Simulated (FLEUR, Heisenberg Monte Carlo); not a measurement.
## Anisotropy, exchange couplings and Dzyaloshinskii–Moriya interaction of 1 ML Cr on Au(111), fcc site, 2 substrate layers with FLEUR

One state of 1 ML Cr on Au(111), fcc site, 2 substrate layers is converged without symmetry. Force theorems then give its anisotropy, exchange couplings and Dzyaloshinskii–Moriya interaction.

Program: FLEUR MaX-R8.1. Level of theory: LDA (VWN); all-electron FLAPW film, Dirac cores, scalar-relativistic bands. Results are calculated unless marked as measured.

Most raw output is cut from this account.

### 1. Starting point

The cell holds 3 atoms: 2 Au and 1 Cr. Cell: a = 2.878 Å, b = 2.878 Å, c = 18.502 Å, α = 90.0°, β = 90.0°, γ = 120.0°. Pseudomorphic film on a typed substrate lattice, hard-sphere layer spacings, unrelaxed. Vacuum lies along c.

Coordinates:

```xyz
3
Lattice="2.8779 0.0000 0.0000 -1.4390 2.4924 0.0000 0.0000 0.0000 18.5020" Properties=species:S:1:pos:R:3
Au    0.0000    0.0000    7.0000
Au    1.4390    0.8308    9.3498
Cr    0.0000    1.6616   11.5020
```

### 2. Reference state

The force theorems are single passes in this state's potential, so it has to be converged first.

No symmetry is used, so that later steps may turn the spins freely; k and −k are joined. FLEUR takes the sheet as a true film: the images along c are dropped, heights are typed in bohr, and the vacuum on both sides is semi-infinite. inpgen writes inp.xml from crystal.txt; cutoffs, mixing, functional, smearing and local orbitals are then set in the file. The k list scf (kpts.xml, not shown) is a Γ-centred 12×12×1 mesh; where the ranks do not divide the number of points, some are split in two of half the weight.

Contents of inp.xml:

```
<?xml version="1.0" encoding="UTF-8" standalone="no"?>
<fleurInput fleurInputVersion="0.39">
   <comment>
      CrAu2
   </comment>
   <calculationSetup>
      <cutoffs Kmax="3.6" Gmax="10.8" GmaxXC="10.8" numbands="0"/>
      <scfLoop itmax="120" minDistance="0.00002" maxIterBroyd="15" imix="Anderson" alpha="0.03" precondParam="0.0" spinf="2.0" sdNocoIR="T"/>
      <coreElectrons ctail="F" frcor="F" kcrel="0" coretail_lmax="0"/>
      <xcFunctional name="vwn" relativisticCorrections="F"/>
      <magnetism jspins="2" l_noco="F" l_ss="F">
         <qss>0.0 0.0 0.0</qss>
         <mtNocoParams l_mperp="F" l_mtNocoPot="F" l_relaxSQA="F" mag_mixing_scheme="0" mix_RelaxWeightOffD="1.0" l_constrained="F" mix_constr="1.0"/>
         <sourceFreeMag l_sourceFree="F" l_scaleMag="F" mag_scale="1.0"/>
      </magnetism>
      <soc l_soc="F" theta="0.0" phi="0.0" spav="F"/>
      <expertModes spex="0" secvar="F"/>
      <geometryOptimization l_f="F" forcealpha="1.0" forcemix="BFGS" epsdisp="0.00001" epsforce="0.00001"/>
      <ldaU l_linMix="F" mixParam="0.05" spinf="1.0"/>
   </calculationSetup>
   <cell>
      <bzIntegration valenceElectrons="48.0" mode="hist" fermiSmearingEnergy="0.00110248">
         <kPointListSelection listName="scf"/>
         <xi:include xmlns:xi="http://www.w3.org/2001/XInclude" href="kpts.xml"> </xi:include>
      </bzIntegration>
      <xi:include xmlns:xi="http://www.w3.org/2001/XInclude" href="sym.xml"> </xi:include>
      <filmLattice scale="1.0" dVac="14.19" dTilda="16.69">
         <bravaisMatrixFilm>
            <row-1>    5.4384898823775831    -0.0000004318780085</row-1>
            <row-2>   -2.7192445671741967     4.7098706122907270</row-2>
         </bravaisMatrixFilm>
         <vacuumEnergyParameters vacuum="1" spinUp="-.25" spinDown="-.25"/>
         <vacuumEnergyParameters vacuum="2" spinUp="-.25" spinDown="-.25"/>
      </filmLattice>
   </cell>
   <atomSpecies>
      <species name="Gold (Au)" element="Au" atomicNumber="79">
         <mtSphere radius="2.44" gridPoints="807" logIncrement="0.017"/>
         <atomicCutoffs lmax="10" lnonsphr="8"/>
         <electronConfig flipSpins="F">
            <coreConfig>(1s1/2) (2s1/2) (2p1/2) (2p3/2) (3s1/2) (3p1/2) (3p3/2) (4s1/2) (3d3/2) (3d5/2) (4p1/2) (4p3/2) (5s1/2) (4d3/2) (4d5/2) (4f5/2) (4f7/2)</coreConfig>
            <valenceConfig>(5p1/2) (5p3/2) (6s1/2) (5d3/2) (5d5/2)</valenceConfig>
            <stateOccupation state="(6s1/2)" spinUp="0.500000" spinDown="0.500000"/>
         </electronConfig>
         <energyParameters s="6" p="6" d="5" f="5"/>
         <lo type="SCLO" l="1" n="5" eDeriv="0"/>
      </species>
      <species name="Chromium (2.501" element="Cr" atomicNumber="24">
         <mtSphere radius="2.44" gridPoints="807" logIncrement="0.015"/>
         <atomicCutoffs lmax="10" lnonsphr="8"/>
         <electronConfig flipSpins="F">
            <coreConfig>(1s1/2) (2s1/2) (2p1/2) (2p3/2)</coreConfig>
            <valenceConfig>(3s1/2) (3p1/2) (3p3/2) (4s1/2) (3d3/2) (3d5/2)</valenceConfig>
            <stateOccupation state="(4s1/2)" spinUp="0.5" spinDown="0.5"/>
            <stateOccupation state="(3d3/2)" spinUp="1.0" spinDown="1.0"/>
            <stateOccupation state="(3d5/2)" spinUp="2.7505" spinDown="0.2495"/>
         </electronConfig>
         <energyParameters s="4" p="4" d="3" f="4"/>
         <lo type="SCLO" l="0" n="3" eDeriv="0"/>
         <lo type="SCLO" l="1" n="3" eDeriv="0"/>
      </species>
   </atomSpecies>
   <atomGroups>
      <atomGroup species="Gold (Au)">
         <filmPos label="                   1">.0000000000 .0000000000 -4.2537924843</filmPos>
         <force calculate="T" relaxXYZ="TTT"/>
         <nocoParams  alpha="0.0" beta="0.0"/>
      </atomGroup>
      <atomGroup species="Gold (Au)">
         <filmPos label="                   2">-1.000/3.000 1.000/3.000 .1867412908</filmPos>
         <force calculate="T" relaxXYZ="TTT"/>
         <nocoParams  alpha="0.0" beta="0.0"/>
      </atomGroup>
      <atomGroup species="Chromium (2.501">
         <filmPos label="                   3">1.000/3.000 -1.000/3.000 4.2537924843</filmPos>
         <force calculate="T" relaxXYZ="TTT"/>
         <nocoParams  alpha="0.0" beta="0.0"/>
      </atomGroup>
   </atomGroups>
   <output dos="F" band="F" slice="F">
      <bandDOS minEnergy="-.5*Htr" maxEnergy="0.5*Htr" sigma="0.015" storeEVData="T"/>
      <plotting iplot="0" polar="F">
         <plot TwoD="T" vec1="  1.0  0.0  0.0" vec2="  0.0  1.0  0.0" vec3="  0.0  0.0  1.0" zero="  0.0  0.0 -0.5" file="plot"/>
      </plotting>
      <moessbauerParams electricFieldGradient="F" isomerShift="F" coreHyperfine="F" valenceHyperfine="F"/>
   </output>
</fleurInput>
```

Contents of crystal.txt:

```
CrAu2
&input film=T cartesian=F /
2.87792490752  -0.00000022854  0.00000000000
-1.43896225584  2.49235619436  0.00000000000
0.00000000000  0.00000000000  1.00000000000
1.8897261246
1.0 1.0 1.0

3
79 0.00000000000  0.00000000000  -4.25379248435
79 0.66666666667  0.33333333333  0.18674129077
24 0.33333333333  0.66666666667  4.25379248435 : 2.501

&kpt div1=12 div2=12 div3=1 gamma=T /
```

Launch:

```sh
$ OMP_NUM_THREADS=1 inpgen -f crystal.txt -nosym -noco > inpgen.log  # inp.xml is then edited as shown
$ OMP_NUM_THREADS=1 mpirun -n 4 fleur_MPI > fleur.log
```

Run time: 5.2 min. Hardware: 4 MPI ranks of Arm Neoverse V1, shared host; peak memory 0.94 GiB.

Spin moment in the muffin-tin sphere by atom:

```csv
atom,spin moment in the muffin-tin sphere (μB)
Au1,-0.01
Au2,0.08
Cr3,3.41
```

Numbers from this step:

| Item | Value |
| --- | --- |
| free energy | -1064609.2955 eV |
| program's band gap on this mesh (in a metal only a level spacing) | 2.00e-9 eV |
| magnetization | 3.895 μB |
| final state | ferromagnetic |

After 48 cycles the largest moment stands at 3.41 μB.

### 3. Anisotropy by the force theorem, rung 1

Anisotropy is a small difference, so it is taken from sums over occupied states at a frozen potential, where most errors cancel.

One pass with spin–orbit coupling for each direction, from the saved density. The k list mae (kpts.xml, not shown) is a Γ-centred 16×16×1 mesh.

inp.xml, as its differences from that of step 2:

```diff
@@ -6,4 +6,4 @@
    <calculationSetup>
-      <cutoffs Kmax="3.6" Gmax="10.8" GmaxXC="10.8" numbands="0"/>
-      <scfLoop itmax="120" minDistance="0.00002" maxIterBroyd="15" imix="Anderson" alpha="0.03" precondParam="0.0" spinf="2.0" sdNocoIR="T"/>
+      <cutoffs Kmax="3.6" Gmax="10.8" GmaxXC="10.8" numbands="72"/>
+      <scfLoop itmax="1" minDistance="0.00002" maxIterBroyd="15" imix="Anderson" alpha="0.03" precondParam="0.0" spinf="2.0" sdNocoIR="T"/>
       <coreElectrons ctail="F" frcor="F" kcrel="0" coretail_lmax="0"/>
@@ -15,3 +15,3 @@
       </magnetism>
-      <soc l_soc="F" theta="0.0" phi="0.0" spav="F"/>
+      <soc l_soc="T" theta="0.0" phi="0.0" spav="F"/>
       <expertModes spex="0" secvar="F"/>
@@ -22,3 +22,3 @@
       <bzIntegration valenceElectrons="48.0" mode="hist" fermiSmearingEnergy="0.00110248">
-         <kPointListSelection listName="scf"/>
+         <kPointListSelection listName="mae"/>
          <xi:include xmlns:xi="http://www.w3.org/2001/XInclude" href="kpts.xml"> </xi:include>
@@ -86,2 +86,5 @@
    </output>
+   <forceTheorem>
+      <MAE theta="0.0 1.5707963 1.5707963" phi="0.0 0.0 1.5707963"/>
+   </forceTheorem>
 </fleurInput>
```

Launch:

```sh
$ OMP_NUM_THREADS=1 mpirun -n 4 fleur_MPI -warn_only > fleur.log
```

Wall time 57 s (4 MPI ranks); peak memory 0.87 GiB; 3.8 min of CPU time.

Anisotropy energies, by row:

```csv
axis,x,y,z,band energy less the first axis' (meV a cell)
z,0,0,1,0
x,1,0,0,-1.161
y,0,1,0,-1.153
```

Shape anisotropy is not in these numbers.

### 4. Anisotropy by the force theorem, rung 2

A second rung shows how far the first can be trusted.

The k list mae (kpts.xml, not shown) is a Γ-centred 26×26×1 mesh.

inp.xml, as its differences from that of step 3:

```diff
@@ -6,3 +6,3 @@
    <calculationSetup>
-      <cutoffs Kmax="3.6" Gmax="10.8" GmaxXC="10.8" numbands="72"/>
+      <cutoffs Kmax="3.6" Gmax="10.8" GmaxXC="10.8" numbands="132"/>
       <scfLoop itmax="1" minDistance="0.00002" maxIterBroyd="15" imix="Anderson" alpha="0.03" precondParam="0.0" spinf="2.0" sdNocoIR="T"/>
```

The job ended after 4.3 min (4 MPI ranks; peak memory 2.5 GiB).

Anisotropy energies, by row:

```csv
axis,x,y,z,band energy less the first axis' (meV a cell)
z,0,0,1,0
x,1,0,0,-0.0342
y,0,1,0,0.0138
```

### 5. Cone spirals

A wider cone gives larger energy differences but is a harder test of the force theorem; spirals of any q fit in this cell.

All spins tilt by 30° and precess with wavevector q. The points are the irreducible ones of a 6×6×1 mesh. The k list spirals (kpts.xml, not shown) is a Γ-centred 12×12×1 mesh.

inp.xml, as its differences from that of step 4:

```diff
@@ -6,3 +6,3 @@
    <calculationSetup>
-      <cutoffs Kmax="3.6" Gmax="10.8" GmaxXC="10.8" numbands="132"/>
+      <cutoffs Kmax="3.6" Gmax="10.8" GmaxXC="10.8" numbands="0"/>
       <scfLoop itmax="1" minDistance="0.00002" maxIterBroyd="15" imix="Anderson" alpha="0.03" precondParam="0.0" spinf="2.0" sdNocoIR="T"/>
@@ -10,3 +10,3 @@
       <xcFunctional name="vwn" relativisticCorrections="F"/>
-      <magnetism jspins="2" l_noco="F" l_ss="F">
+      <magnetism jspins="2" l_noco="T" l_ss="T">
          <qss>0.0 0.0 0.0</qss>
@@ -15,3 +15,3 @@
       </magnetism>
-      <soc l_soc="T" theta="0.0" phi="0.0" spav="F"/>
+      <soc l_soc="F" theta="0.0" phi="0.0" spav="F"/>
       <expertModes spex="0" secvar="F"/>
@@ -22,3 +22,3 @@
       <bzIntegration valenceElectrons="48.0" mode="hist" fermiSmearingEnergy="0.00110248">
-         <kPointListSelection listName="mae"/>
+         <kPointListSelection listName="spirals"/>
          <xi:include xmlns:xi="http://www.w3.org/2001/XInclude" href="kpts.xml"> </xi:include>
@@ -66,3 +66,3 @@
          <force calculate="T" relaxXYZ="TTT"/>
-         <nocoParams  alpha="0.0" beta="0.0"/>
+         <nocoParams  alpha="0.0" beta="0.5235988"/>
       </atomGroup>
@@ -71,3 +71,3 @@
          <force calculate="T" relaxXYZ="TTT"/>
-         <nocoParams  alpha="0.0" beta="0.0"/>
+         <nocoParams  alpha="0.0" beta="0.5235988"/>
       </atomGroup>
@@ -76,3 +76,3 @@
          <force calculate="T" relaxXYZ="TTT"/>
-         <nocoParams  alpha="0.0" beta="0.0"/>
+         <nocoParams  alpha="0.0" beta="0.5235988"/>
       </atomGroup>
@@ -87,3 +87,11 @@
    <forceTheorem>
-      <MAE theta="0.0 1.5707963 1.5707963" phi="0.0 0.0 1.5707963"/>
+      <spinSpiralDispersion>
+         <q>0.00000000 0.00000000 0.00000000</q>
+         <q>0.00000000 0.16666667 0.00000000</q>
+         <q>0.00000000 0.33333333 0.00000000</q>
+         <q>0.00000000 0.50000000 0.00000000</q>
+         <q>0.16666667 0.16666667 0.00000000</q>
+         <q>0.16666667 0.33333333 0.00000000</q>
+         <q>0.33333333 0.33333333 0.00000000</q>
+      </spinSpiralDispersion>
    </forceTheorem>
```

Elapsed: 2.9 min, on 4 MPI ranks; peak memory 0.85 GiB; 12 min of CPU time.

Spiral energies, by row:

```csv
q1,q2,q3,band energy less that at q = 0 (meV a cell)
0,0,0,0
0,0.1667,0,-18.99
0,0.3333,0,-85.45
0,0.5,0,-122
0.1667,0.1667,0,-61.11
0.1667,0.3333,0,-113
0.3333,0.3333,0,-122.5
```

### 6. J_ij by Fourier transform

Energy differences over sin² of the cone give J(q); symmetry fills the mesh, and a Fourier sum gives the pairs.

Table of the J, nearest shells first. Convention: E = -sum over ordered pairs of J e_i.e_j, unit vectors; induced moments turn with the spiral.

```csv
from,to,distance (Å),count,J (meV)
Cr3,Cr,2.88,6,-62.1
Cr3,Cr,4.98,6,-1.19
Cr3,Cr,5.76,6,6.70
Cr3,Cr,7.61,12,0.508
```

Pairs that symmetry makes alike are averaged. Farther pairs are folded with their periodic images: they enter the temperatures but not the table.

Derived from these couplings:

```
distance up to which pairs are told from their periodic images                      : 8.634 Å
largest imaginary part left by the Fourier sum                                      : 5.05e-14 meV
wavevector of the mean-field order                                                  : 0.3333, 0.3333, 0 reciprocal lattice
energy of the cheapest spiral on the q mesh, over sin² of its cone, a magnetic atom : -489.9 meV
its wavevector                                                                      : 0.3333, 0.3333, 0 reciprocal lattice
ordering temperature, mean field                                                    : 1246 K
```

### 7. Monte Carlo

Classical unit spins on 24×24×1 cells (576 spins), 42 couplings a spin. Heat-bath moves, cooled from random spins, 300 sweeps to settle and 800 measured at each temperature, averaged over 4 runs.

Run time: 6.2 s. Hardware: 4 threads.

```csv
T (K),net moment,heat capacity (k_B a spin)
187,0.01,1.05
249,0.01,4.48
311,0.01,1.02
374,0.01,0.86
436,0.01,0.81
498,0.01,0.77
561,0.01,0.72
623,0.02,0.68
685,0.02,0.58
747,0.02,0.54
810,0.02,0.55
872,0.02,0.48
934,0.02,0.50
997,0.02,0.45
1059,0.02,0.43
1121,0.02,0.42
1184,0.02,0.39
1246,0.02,0.38
1308,0.02,0.35
```

The cooled spins do not end in the run's own pattern, so only the heat capacity marks where order grows.

### 8. Dzyaloshinskii–Moriya interaction

Without an inversion centre the two senses of rotation can differ in energy; q and −q test that.

Flat spirals are solved without spin–orbit coupling, which is then added to first order for three rotation axes. The k list dmi (kpts.xml, not shown) is a Γ-centred 20×20×1 mesh.

inp.xml, as its differences from that of step 5:

```diff
@@ -15,3 +15,3 @@
       </magnetism>
-      <soc l_soc="F" theta="0.0" phi="0.0" spav="F"/>
+      <soc l_soc="F" theta="0.0" phi="0.0" spav="T"/>
       <expertModes spex="0" secvar="F"/>
@@ -22,3 +22,3 @@
       <bzIntegration valenceElectrons="48.0" mode="hist" fermiSmearingEnergy="0.00110248">
-         <kPointListSelection listName="spirals"/>
+         <kPointListSelection listName="dmi"/>
          <xi:include xmlns:xi="http://www.w3.org/2001/XInclude" href="kpts.xml"> </xi:include>
@@ -66,3 +66,3 @@
          <force calculate="T" relaxXYZ="TTT"/>
-         <nocoParams  alpha="0.0" beta="0.5235988"/>
+         <nocoParams  alpha="0.0" beta="1.5707963"/>
       </atomGroup>
@@ -71,3 +71,3 @@
          <force calculate="T" relaxXYZ="TTT"/>
-         <nocoParams  alpha="0.0" beta="0.5235988"/>
+         <nocoParams  alpha="0.0" beta="1.5707963"/>
       </atomGroup>
@@ -76,3 +76,3 @@
          <force calculate="T" relaxXYZ="TTT"/>
-         <nocoParams  alpha="0.0" beta="0.5235988"/>
+         <nocoParams  alpha="0.0" beta="1.5707963"/>
       </atomGroup>
@@ -87,11 +87,13 @@
    <forceTheorem>
-      <spinSpiralDispersion>
+      <DMI theta="0.0 1.5707963 1.5707963" phi="0.0 0.0 1.5707963">
+      <qVectors>
          <q>0.00000000 0.00000000 0.00000000</q>
-         <q>0.00000000 0.16666667 0.00000000</q>
-         <q>0.00000000 0.33333333 0.00000000</q>
-         <q>0.00000000 0.50000000 0.00000000</q>
-         <q>0.16666667 0.16666667 0.00000000</q>
-         <q>0.16666667 0.33333333 0.00000000</q>
-         <q>0.33333333 0.33333333 0.00000000</q>
-      </spinSpiralDispersion>
+         <q>0.25000002 0.00000004 0.00000000</q>
+         <q>-0.25000002 -0.00000004 -0.00000000</q>
+         <q>0.50000003 0.00000007 0.00000000</q>
+         <q>0.41666669 0.16666673 0.00000000</q>
+         <q>0.33333336 0.33333338 0.00000000</q>
+         <q>0.16666668 0.16666669 0.00000000</q>
+      </qVectors>
+      </DMI>
    </forceTheorem>
```

Wall time 8.5 min (4 MPI ranks); peak memory 1.3 GiB.

First order in the spin-orbit coupling, flat spirals. Spin orbit energy of spirals, by row:

```csv
q1,q2,q3,qx (Å⁻¹),qy,qz,rotation axis z (meV a cell),axis x,axis y
0,0,0,0,0,0,0,0,0
0.25,0,0,0.5458,0.3151,0,0,0.923,-1.599
-0.25,0,0,-0.5458,-0.3151,0,0,-0.923,1.599
0.5,0,0,1.092,0.6302,0,0,0,2.72e-4
0.4167,0.1667,0,0.9097,0.9454,0,-0.151,-0.7418,-0.418
0.3333,0.3333,0,0.7277,1.26,0,-0.04299,-0.02095,0.01197
0.1667,0.1667,0,0.3639,0.6302,0,-1.022,-0.4901,0.283
```

Parts of the atoms at the smallest wavevector:

```csv
atom,rotation axis z (meV),axis x,axis y
Au1,0,-0.5089,0.8811
Au2,0,1.85,-3.204
Cr3,0,-0.418,0.7238
```

(Continued in part 2 of 2.)

[Logs and program files are shortened in this print: banners, set-up blocks, solver, clock and traceback lines can be left out without a mark of their own.]

[Logs are printed without paths, hosts, clocks, repeated set-up lines and the standing remarks that a program may print on its own settings, such as how far it seeks lower states.]

[Hosts, paths, dates, database ids (printed as entryN), source tags and the programs' standing remarks are cut or masked in the printed files.]

[Where a cell is said to come from a database of computed structures, the database is the Materials Project.]
